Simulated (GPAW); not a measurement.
Records of electronic-structure calculations.

```
B K-edge XANES of a BP monolayer
1.0
    -8.02500    2.77994    0.00000
     1.60500   -8.33982    0.00000
     0.00000    0.00000   10.40000
B P
7 7
Direct
  0.00000 0.00000 0.50000
  0.42857 0.14286 0.50000
  0.85714 0.28571 0.50000
  0.28571 0.42857 0.50000
  0.71429 0.57143 0.50000
  0.14286 0.71429 0.50000
  0.57143 0.85714 0.50000
  0.76190 0.80952 0.50000
  0.19048 0.95238 0.50000
  0.61905 0.09524 0.50000
  0.04762 0.23810 0.50000
  0.47619 0.38095 0.50000
  0.90476 0.52381 0.50000
  0.33333 0.66667 0.50000
# method: X-ray absorption from dipole matrix elements to empty bands, plane-wave PAW PBE (and 2 further levels or steps)
# program: GPAW 26.7.0
# settings of one run: absorber element B, edge K, core hole XCH, cutoff 400 eV, 3×3×1 k-mesh, smearing width 0.04 eV, charge keyword -1 e, hole distance 8.493 Å, k mesh spectrum 3×3×1, empty bands 182, core width tabulated 0.0647 eV
# cost: 6 runs, 6.1 min in all on 4 MPI ranks of Arm Neoverse V1, shared host (the runs of this entry)
# notes: The mesh is coarse (0.28 Å⁻¹ between points), so small maxima may be mesh ripples.
# absorber and edge: B K, atom 1 of the ground-state input (counted from 1)
# surroundings: 3 P at 1.85 Å (trigonal planar)
# highest intensity below 16 eV: 3.2 eV above the zero, height 2.15
# photon energy of the zero, with the added terms: 188.3 eV (raw 193.9 eV; uncertain by a few eV)
```

[Logs are printed without paths, hosts, clocks, repeated set-up lines and the standing remarks that a program may print on its own settings, such as how far it seeks lower states.]

[Hosts, paths, dates, database ids (printed as entryN), source tags and the programs' standing remarks are cut or masked in the printed files.]

[Lists of maxima count a maximum above −3 eV only where it reaches 4 % of the highest in the window and stands out from its surroundings by 2 % of it (1.5 % where it reaches 55 %); shoulders and weaker maxima are passed over, and of the rest the first, up to two pre-edge ones and the few strongest are named.]
